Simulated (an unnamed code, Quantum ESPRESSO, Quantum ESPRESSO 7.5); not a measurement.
# 1T-TiTe2, 1 layer in a field-effect set-up

Wanted: induced charge and band edges of 1T-TiTe2, 1 layer beside a charged plate.

Program: Quantum ESPRESSO 7.5. Level of theory: plane-wave DFT, LDA, GBRV ultrasoft pseudopotentials (geometry by the unnamed code with PAW datasets; geometry under PBE). Results are calculated unless marked as measured.

## 1. The starting structure

The cell holds 3 atoms: 2 Te and 1 Ti. Its edges and angles: a = 3.750 Å, b = 3.750 Å, c = 25.676 Å, α = 90.0°, β = 90.0°, γ = 120.0°. It derives from TiTe2. Vacuum lies along c.

## 2. Geometry from the unnamed code

The geometry comes first, from a plane-wave PAW code, so that the later runs on this slab share one structure.

File input.yaml:

```yaml
crystal:
  lattice:
    - [3.75, 0.0, 0.0]
    - [-1.875, 3.2475952642, 0.0]
    - [0.0, 0.0, 25.6759216531]
  atoms:
    - { symbol: Te, position: [0.6666666667, 0.3333333333, 0.4284169483] }
    - { symbol: Ti, position: [0.0, 0.0, 0.5] }
    - { symbol: Te, position: [0.3333333333, 0.6666666667, 0.5715830517] }
kpoints:
  mp_grid: { grid: [12, 12, 1] }
hamiltonian:
  xc: pbe
scf:
  occupations: { method: fermi_dirac, width: 0.05 }
  convergence: { dr2_threshold: 1.0e-08 }
efield:
  axis: 3
  dipole_correction: true
  ramp_position: 0.97
  ramp_width: 0.04
relax:
  f_tol: 0.01
  cell: { fix: [c, alpha, beta] }
output:
  write_potential: true
  write_density: true
  volumetric_format: npy
```

On the command line:

```
$ dft run input.yaml --threads 4 --pin off --max-ram 8192MiB --backend cpu --events-out ev --progress --plain --runs-dir out
```

Numbers of over 12 decimals in the logs are rounded to 6 here.

The log of the run:

```text
Warning: relax.cell: scf.convergence.dr2_threshold = 1e-8 eV is looser than the 3e-10 eV advised for a relaxation that steers and ends on the stress (1e-10 eV for each atom of the cell: 3). What an SCF threshold leaves in a stress goes as its square root, and in the free energy as the threshold itself, and one threshold admits the most on a small cell: [figures from the program's tests cut] Set scf.convergence.dr2_threshold to 3e-10 eV or tighter. The threshold is an SCF's pass mark: one that does not reach it within its budget of iterations ends unconverged, or closes short of it on a stop that the run arms, and scf.convergence.dr2_threshold's page says what that costs each kind of run
Engine: dft, x86_64-unknown-linux-gnu
Pseudopotentials: kind: paw
Pseudopotential: Te, paw, valence charge 16, recommended cutoff 420 eV (normal), Te.paw
Pseudopotential: Ti, paw, valence charge 12, recommended cutoff 420 eV (normal), Ti.paw
Functional definition: PBE
  parameter kappa = 0.804
  parameter beta = 0.066725
  exchange = pbe_x(kappa = kappa, mu = beta*pi^2/3)
  correlation = pbe_c(beta = beta)
Crystal: 3 atoms, lattice volume = 312.694 Å³
Basis set: ecut = 420 eV, 6133 PW (Γ), exchange–correlation on 54×54×360 points (8 copies of the dense FFT grid, shifted against one another)
Bands: 27, of which v1, the nominal top of the filled ones, is band 22 counted from 1 (21 counted from 0)
Symmetry: 6 space group operations
k-points: 19 of 144 (time reversal used)
Non-local potential: Te, projectors of the file, l = 0: 2, l = 1: 2, l = 2: 2, l = 3: 2
Non-local potential: Ti, projectors of the file, l = 0: 3, l = 1: 2, l = 2: 3, l = 3: 1
PAW form: soft (Blöchl's): semilocal exchange-correlation on the pseudo side does not see the compensation charge
PAW one-centre angular grid: Te, 590 points (default); XC on 64 Gauss nodes
PAW one-centre angular grid: Ti, 590 points (default); XC on 64 Gauss nodes
Initial density: superposition of atomic densities (neutral atoms: chi_scale 0, normalization atom), corrected by the library's trained network
Initial wavefunctions: pseudopotential atomic-orbital guess
Functional: x = pbe(κ = 0.804, μ = 0.219515), c = pbe(β = 0.066725)
SCF iter   1: F=—  HF=-16461.593400 eV  |F-HF|=—  |Δ(HF+E_count)|=         —  Δρ=1.82e-3  dr2=2.66e-2  ethr=1.77e-3  p=-0.000 e·Å  D=-3.43e-6 V/Å  ΔV_dip=0.00 eV  dr2_dipole=2.50e-9  V_vac-E_F(+/−)=4.75/4.75 eV  ⟨swp⟩=9.1  Hψ=2633  notcnv=0
efield: sawtooth ramp at fractional position 0.9700 (set: `efield.ramp_position`, or a place that a band, a saddle search or an elastic batch's reference lends), width 0.0400; the density the first Hamiltonian is built on has a dipole p = -0.000 e·Å; the dipole correction subtracts the counter field D = -3.43e-6 V/Å, which shifts the + side's vacuum level by +0.00 eV against the − side's; the planar-averaged density in the ramp window peaks in size at 4.7e-6 e/Å³
preconditioner: auto → LDOS  [metal: Δε(μ)=0.027 eV  Ē_g=5.981 eV  σ=0.050 eV  W_gap=0.13  n_scr=34 (ndim 8)  ℏωp=8.4 eV  f_vac=0.702  D(μ)=1.48/eV (n_scr^D=6)  β→1.0]
SCF iter   2: F=—  HF=-16461.597658 eV  |F-HF|=—  |Δ(HF+E_count)|=   4.26e-3  Δρ=2.18e-3  dr2=5.13e-2  ethr=6.05e-5  p=0.000 e·Å  D=1.73e-5 V/Å  ΔV_dip=-0.00 eV  dr2_dipole=3.17e-9  V_vac-E_F(+/−)=4.88/4.88 eV  ⟨swp⟩=2.9  Hψ=1235  notcnv=0
SCF iter   3: F=—  HF=-16461.593213 eV  |F-HF|=—  |Δ(HF+E_count)|=   4.45e-3  Δρ=3.02e-4  dr2=1.01e-3  ethr=6.05e-5  p=0.000 e·Å  D=2.25e-6 V/Å  ΔV_dip=-0.00 eV  dr2_dipole=1.69e-11  V_vac-E_F(+/−)=4.76/4.76 eV  ⟨swp⟩=2.0  Hψ=722  notcnv=0
SCF iter   4: F=—  HF=-16461.593122 eV  |F-HF|=—  |Δ(HF+E_count)|=   9.16e-5  Δρ=1.32e-4  dr2=8.78e-5  ethr=2.28e-6  p=-0.000 e·Å  D=-4.92e-6 V/Å  ΔV_dip=0.00 eV  dr2_dipole=3.45e-11  V_vac-E_F(+/−)=4.79/4.79 eV  ⟨swp⟩=2.9  Hψ=997  notcnv=0
SCF iter   5: F=—  HF=-16461.593074 eV  |F-HF|=—  |Δ(HF+E_count)|=   4.72e-5  Δρ=2.86e-5  dr2=4.41e-6  ethr=2.00e-7  p=-0.000 e·Å  D=-3.03e-6 V/Å  ΔV_dip=0.00 eV  dr2_dipole=2.23e-12  V_vac-E_F(+/−)=4.78/4.78 eV  ⟨swp⟩=2.2  Hψ=858  notcnv=0
SCF iter   6: F=—  HF=-16461.593092 eV  |F-HF|=—  |Δ(HF+E_count)|=   1.77e-5  Δρ=8.71e-6  dr2=1.75e-7  ethr=1.00e-8  p=-0.000 e·Å  D=-2.72e-6 V/Å  ΔV_dip=0.00 eV  dr2_dipole=3.87e-12  V_vac-E_F(+/−)=4.78/4.78 eV  ⟨swp⟩=2.1  Hψ=925  notcnv=0
SCF iter   7: F=-16461.593093 eV  HF=-16461.593093 eV  |F-HF|=1.15e-7  |Δ(HF+E_count)|=   6.71e-7  Δρ=2.32e-6  dr2=9.85e-9  ethr=2.27e-11  p=-0.000 e·Å  D=-2.35e-6 V/Å  ΔV_dip=0.00 eV  dr2_dipole=2.97e-12  V_vac-E_F(+/−)=4.78/4.78 eV  ⟨swp⟩=7.2  Hψ=3634  notcnv=0
SCF 1 converged in 7 iterations: F = -16461.593093 eV  dr2 = 9.85e-9
  greatest PAW one-centre occupation: 0.999 electrons in one spin orbital (limit 2), on the Ti atom at site 1 (counted from 0), in its partial waves of l = 0
relax step   1: F+E_penalty+E_count = -16461.59309288 eV  Δ(F+E_penalty+E_count) = +0.000e0 eV  max|allowed force component| = 7.298e-1 eV/Å  Δτ_max = 0.0000 Å  P = -0.842 GPa  Ω = 312.694 Å³  fix = [c, alpha, beta]  reactions: c -1.374 GPa  (7 SCF iters, accepted)
Crystal: 3 atoms, lattice volume = 314.516 Å³
Basis set: ecut = 420 eV, 6193 PW (Γ), exchange–correlation on 54×54×360 points (8 copies of the dense FFT grid, shifted against one another)
Initial density: handed on by an earlier stage of this run
Initial wavefunctions: those handed on with the density
iter 1 solved again at ethr=6.03e-4 eV; its pass at ethr=3.10e-3 eV (dr2=2.65e-1 eV) is discarded
SCF iter   1: F=—  HF=-16461.608395 eV  |F-HF|=—  |Δ(HF+E_count)|=         —  Δρ=6.31e-3  dr2=2.69e-1  ethr=6.03e-4  p=0.000 e·Å  D=2.91e-6 V/Å  ΔV_dip=-0.00 eV  dr2_dipole=1.49e-10  V_vac-E_F(+/−)=5.01/5.01 eV  ⟨swp⟩=1.2  Hψ=2873  notcnv=0
efield: sawtooth ramp at fractional position 0.9700 (set: `efield.ramp_position`, or a place that a band, a saddle search or an elastic batch's reference lends), width 0.0400; the density the first Hamiltonian is built on has a dipole p = 0.000 e·Å; the dipole correction subtracts the counter field D = 2.91e-6 V/Å, which shifts the + side's vacuum level by -0.00 eV against the − side's; the planar-averaged density in the ramp window peaks in size at 2.9e-6 e/Å³
preconditioner: auto → LDOS  [metal: Δε(μ)=0.070 eV  Ē_g=6.160 eV  σ=0.050 eV  W_gap=0.33  n_scr=34 (ndim 8)  ℏωp=8.4 eV  f_vac=0.719  D(μ)=1.39/eV (n_scr^D=6)  β→1.0]
[...]
SCF iter   5: F=—  HF=-16461.662949 eV  |F-HF|=—  |Δ(HF+E_count)|=   2.74e-5  Δρ=4.54e-5  dr2=6.61e-6  ethr=2.91e-7  p=-0.000 e·Å  D=-2.26e-6 V/Å  ΔV_dip=0.00 eV  dr2_dipole=3.25e-12  V_vac-E_F(+/−)=4.86/4.86 eV  ⟨swp⟩=2.0  Hψ=912  notcnv=0
SCF iter   6: F=—  HF=-16461.662948 eV  |F-HF|=—  |Δ(HF+E_count)|=   1.46e-6  Δρ=1.17e-5  dr2=2.64e-7  ethr=1.50e-8  p=-0.000 e·Å  D=-1.85e-6 V/Å  ΔV_dip=0.00 eV  dr2_dipole=7.38e-15  V_vac-E_F(+/−)=4.86/4.86 eV  ⟨swp⟩=2.4  Hψ=797  notcnv=0
SCF iter   7: F=-16461.662949 eV  HF=-16461.662949 eV  |F-HF|=3.47e-8  |Δ(HF+E_count)|=   1.06e-6  Δρ=2.05e-6  dr2=8.99e-9  ethr=2.27e-11  p=-0.000 e·Å  D=-1.83e-6 V/Å  ΔV_dip=0.00 eV  dr2_dipole=8.29e-14  V_vac-E_F(+/−)=4.86/4.86 eV  ⟨swp⟩=7.9  Hψ=3390  notcnv=0
SCF 3 converged in 7 iterations: F = -16461.662949 eV  dr2 = 8.99e-9
relax step   3: F+E_penalty+E_count = -16461.66294869 eV  Δ(F+E_penalty+E_count) = -6.986e-2 eV  max|allowed force component| = 5.732e-2 eV/Å  Δτ_max = 0.0904 Å  P = -0.084 GPa  Ω = 314.004 Å³  energy of the carried Pulay correction = -4.703e-5 eV  fix = [c, alpha, beta]  reactions: c -0.102 GPa  (7 SCF iters, accepted)
[...]
relax step   4: F+E_penalty+E_count = -16461.66340912 eV  Δ(F+E_penalty+E_count) = -4.604e-4 eV  max|allowed force component| = 4.575e-3 eV/Å  Δτ_max = 0.0062 Å  P = -0.002 GPa  Ω = 313.546 Å³  energy of the carried Pulay correction = -3.060e-5 eV  fix = [c, alpha, beta]  reactions: c +0.008 GPa  (6 SCF iters, accepted)
Initial wavefunctions: pseudopotential atomic-orbital guess (no wavefunctions were taken with the density)
iter 1 solved again at ethr=1.02e-6 eV; its pass at ethr=3.10e-3 eV (dr2=4.51e-4 eV) is discarded
SCF iter   1: F=—  HF=-16461.662506 eV  |F-HF|=—  |Δ(HF+E_count)|=         —  Δρ=4.34e-5  dr2=1.33e-7  ethr=1.02e-6  p=-0.000 e·Å  D=-1.49e-6 V/Å  ΔV_dip=0.00 eV  dr2_dipole=3.31e-13  V_vac-E_F(+/−)=4.86/4.86 eV  ⟨swp⟩=3.4  Hψ=3856  notcnv=0
efield: sawtooth ramp at fractional position 0.9700 (set: `efield.ramp_position`, or a place that a band, a saddle search or an elastic batch's reference lends), width 0.0400; the density the first Hamiltonian is built on has a dipole p = -0.000 e·Å; the dipole correction subtracts the counter field D = -1.49e-6 V/Å, which shifts the + side's vacuum level by +0.00 eV against the − side's; the planar-averaged density in the ramp window peaks in size at 3.0e-6 e/Å³
eigensolver tolerance schedule: the retry pair's looser diagonalisation over-reported the residual by 3396.22 of it (diagonalisation noise at an unbounded share of the residual, at the tolerance the schedule requests for it); recorded, not acted on — ethr = c·dr2/N_el stays at c = 1.0e-1
preconditioner: auto → LDOS  [metal: Δε(μ)=0.047 eV  Ē_g=6.108 eV  σ=0.050 eV  W_gap=0.23  n_scr=34 (ndim 8)  ℏωp=8.4 eV  f_vac=0.708  D(μ)=1.29/eV (n_scr^D=6)  β→1.0]
SCF iter   2: F=—  HF=-16461.663439 eV  |F-HF|=—  |Δ(HF+E_count)|=   9.33e-4  Δρ=1.88e-6  dr2=2.63e-8  ethr=3.01e-10  p=-0.000 e·Å  D=-1.69e-6 V/Å  ΔV_dip=0.00 eV  dr2_dipole=2.02e-12  V_vac-E_F(+/−)=4.86/4.86 eV  ⟨swp⟩=3.4  Hψ=1116  notcnv=0
SCF iter   3: F=—  HF=-16461.663438 eV  |F-HF|=—  |Δ(HF+E_count)|=   9.90e-7  Δρ=1.56e-6  dr2=2.82e-8  ethr=2.27e-11  p=-0.000 e·Å  D=-1.63e-6 V/Å  ΔV_dip=0.00 eV  dr2_dipole=1.56e-12  V_vac-E_F(+/−)=4.86/4.86 eV  ⟨swp⟩=12.3  Hψ=3636  notcnv=0
SCF iter   4: F=-16461.663439 eV  HF=-16461.663439 eV  |F-HF|=1.14e-8  |Δ(HF+E_count)|=   9.78e-7  Δρ=5.08e-7  dr2=1.96e-9  ethr=2.27e-11  p=-0.000 e·Å  D=-1.51e-6 V/Å  ΔV_dip=0.00 eV  dr2_dipole=2.51e-13  V_vac-E_F(+/−)=4.86/4.86 eV  ⟨swp⟩=7.7  Hψ=2896  notcnv=0
SCF 5 converged in 4 iterations: F = -16461.663439 eV  dr2 = 1.96e-9
relax step   5: F+E_penalty+E_count = -16461.66343913 eV  Δ(F+E_penalty+E_count) = -3.001e-5 eV  max|allowed force component| = 4.561e-3 eV/Å  Δτ_max = 0.0000 Å  P = -0.001 GPa  Ω = 313.546 Å³  fix = [c, alpha, beta]  reactions: c +0.008 GPa  stress off target by 6.19e-3 GPa on what of the cell is left free  SCF on the basis re-selected at this cell (its energy is not comparable with the rows above)  (4 SCF iters)
basis re-selected at this cell: Δ(F+E_penalty+E_count) = -3.001e-5 eV, ΔP = +0.000 GPa vs the last step (what re-selecting the basis moved, of the pressure what is left beyond the Pulay correction that the steps carried, after the strain that the cell walked since its last selection, with what the two solves' SCF thresholds leave and, on support functions, any second-order correction that the steps lacked; it is no m [...]
WARN: The input density's exchange-correlation potential varies sharply where the density is thin. Do not read a vacuum level from v_tot or v_xc, or from such a field of the output density. On a cell that repeats whose density bears no net charge and no dipole along the vacuum's axis use v_es (v_loc + v_h of the components); under efield.dipole_correction with no amplitude use v_es + v_field, which holds any external [...]
SCF converged after 4 iterations
Free energy (F): -16461.663439 eV
Harris-Foulkes:  -16461.663439 eV  (|F-HF|=1.14e-8)
Internal energy: -16461.652928 eV  (E = F + TS)
E sigma→0 (E₀):  -16461.658184 eV
Entropy (-TS):   -0.010511 eV (-3.504 meV/atom)
Fermi energy:    -1.002213 eV
Dipole field:    D = -0.000001 V/Å  (p = -0.000002 e·Å, saw-weighted, corrected)
Work function:   Φ+ = 4.8586 eV   Φ− = 4.8586 eV
Levels:          The Fermi level and band energies are counted from a zero that moves with the ramp; work functions are not
--- Per-component energies (eV) ---
  E_band       = -1158.968248
  E_kinetic    = 632.087387
  E_local      = -41446.448074  (includes V_loc(G=0)·N_el)
  E_nonlocal   = -612.125616
  E_hartree    = 20764.243723
  E_xc         = -345.924547
  E_vxc        = -330.017463  (∫ρ·V_xc dr)
  E_paw        = -10372.421038  (= ΣΔE_a)
  E_vpaw       = -930.958267  (= ΣTr[D̂ρ^β])
  E_aug_tail   = -0.000210  (compensation charges beyond the density's cutoff)
  E_efield     = 0.000000  (sawtooth field / dipole correction)
  E_vefield    = 0.000011  (∫n·V_field dr)
  E_ewald      = 14918.935447
  E_smearing   = -0.010511  (= −TS)
  E_closure    = -0.000000  (closes the sum)
  Σ components = -16461.663439   (vs F -16461.663439, Δ=0.00e0)
--- Forces (eV/Å), atoms counted from 1 ---
  atom   1  Te     0.00000000    -0.00000000    -0.00456109
  atom   2  Ti    -0.00000000     0.00000000    -0.00000035
  atom   3  Te     0.00000000     0.00000000     0.00456103
  max |Σ_I F_I| component: 4.06e-7 eV/Å
--- Stress (GPa, compression-positive) ---
       -0.006186       0.000000      -0.000000
        0.000000      -0.006186       0.000000
       -0.000000       0.000000       0.008142
  P = ⅓ Tr σ = -0.0014 GPa (-0.014 kbar)
--- Band table (eV; the first three rows and the last of 19) ---
  k-point 0: bands = [... 18 lower, -2.4554, -2.4149, -0.5625, -0.5625, -0.4841, 0.1494, 0.1494, 2.3680, ... 1 higher]
  k-point 1: bands = [... 18 lower, -2.4450, -2.0753, -1.0319, -0.7896, -0.5351, 0.1672, 0.3022, 1.9170, ... 1 higher]
  k-point 2: bands = [... 18 lower, -2.4327, -2.1789, -1.8714, -1.1612, -0.6310, 0.2408, 0.4513, 1.3197, ... 1 higher]
  k-point 18: bands = [... 18 lower, -4.5958, -3.6846, -2.9231, -2.9231, 0.0741, 0.2215, 0.2215, 1.4325, ... 1 higher]
--- Relaxed structure (4 steps of the walk, 3 accepted, 1 SCFs on fresh bases) ---
  F+E_penalty+E_count = -16461.66343913 eV   max|allowed force component| = 4.561e-3 eV/Å   (the final SCF, on the basis selected at the relaxed cell)
  cell:  # Å, volume = 313.5459 Å³
    - [3.755106, 0.0, 0]
    - [-1.877553, 3.252017, 0]
    - [0, 0, 25.6759216531]
  atoms:
    - { symbol: Te, position: [0.666667, 0.333333, 0.432178] }
    - { symbol: Ti, position: [0, 0, 0.500000] }
    - { symbol: Te, position: [0.333333, 0.666667, 0.567822] }
```

The job ended after 12 s (4 threads of AMD EPYC 9R14 (Zen 4), shared host; peak memory 0.73 GiB; 46 s of CPU time).

The steps of the relaxation:

```csv
step,energy less that of the first step (eV),largest force component (eV/Å),pressure (GPa),volume (Å³)
1,0.0000,0.7298,-0.84,312.69
2,0.0108,0.8638,0.97,314.52
3,-0.0699,0.0573,-0.08,314.00
4,-0.0703,0.0046,0.00,313.55
5*,-0.0703,0.0046,0.00,313.55
```

Relaxation steps marked * repeat the geometry before them on a plane-wave basis chosen anew for their cell, so energy and pressure can jump there. Relaxation step 2 was tried and not accepted.

Forces are held to the 6 operations that the run works with; a distortion that breaks them can't arise in this run.

| cell as run | before | after | change |
| --- | --- | --- | --- |
| a (Å) | 3.750 | 3.755 | +0.1 % |
| b (Å) | 3.750 | 3.755 | +0.1 % |

The atoms that moved most (Å, along periodic axes as changes of fractional coordinates times the final cell, across vacuum about the mean position):

| atom | dx | dy | dz | length |
| --- | --- | --- | --- | --- |
| Te3 | 0.000 | 0.000 | -0.097 | 0.097 |
| Te1 | 0.000 | 0.000 | 0.097 | 0.097 |

The relaxed structure:

```xyz
3
Lattice="3.7551 0.0000 0.0000 -1.8776 3.2520 0.0000 0.0000 0.0000 25.6759" Properties=species:S:1:pos:R:3
Te    1.8776    1.0840   11.0966
Ti    0.0000    0.0000   12.8380
Te    0.0000    2.1680   14.5794
```

Read from the output:

* free energy: -16461.6634 eV
* energy at zero smearing: -16461.6582 eV
* smearing term TS: 0.01051 eV
* Fermi energy: -1.002 eV
* symmetry operations: 6
* work function of the upper face: 4.859 eV
* work function of the lower face: 4.859 eV
* dipole along the normal: -1.69e-6 e·Å

(Part 1 of 8 ends here.)

[Logs are printed without paths, hosts, clocks, repeated set-up lines and the standing remarks that a program may print on its own settings, such as how far it seeks lower states.]

[Hosts, paths, dates, database ids (printed as entryN), source tags and the programs' standing remarks are cut or masked in the printed files.]

[Maps of the electrostatic potential energy from the unnamed code leave out the sawtooth potential of an applied field or a dipole correction, so their vacuum need not be flat; planar profiles and work functions include it.]
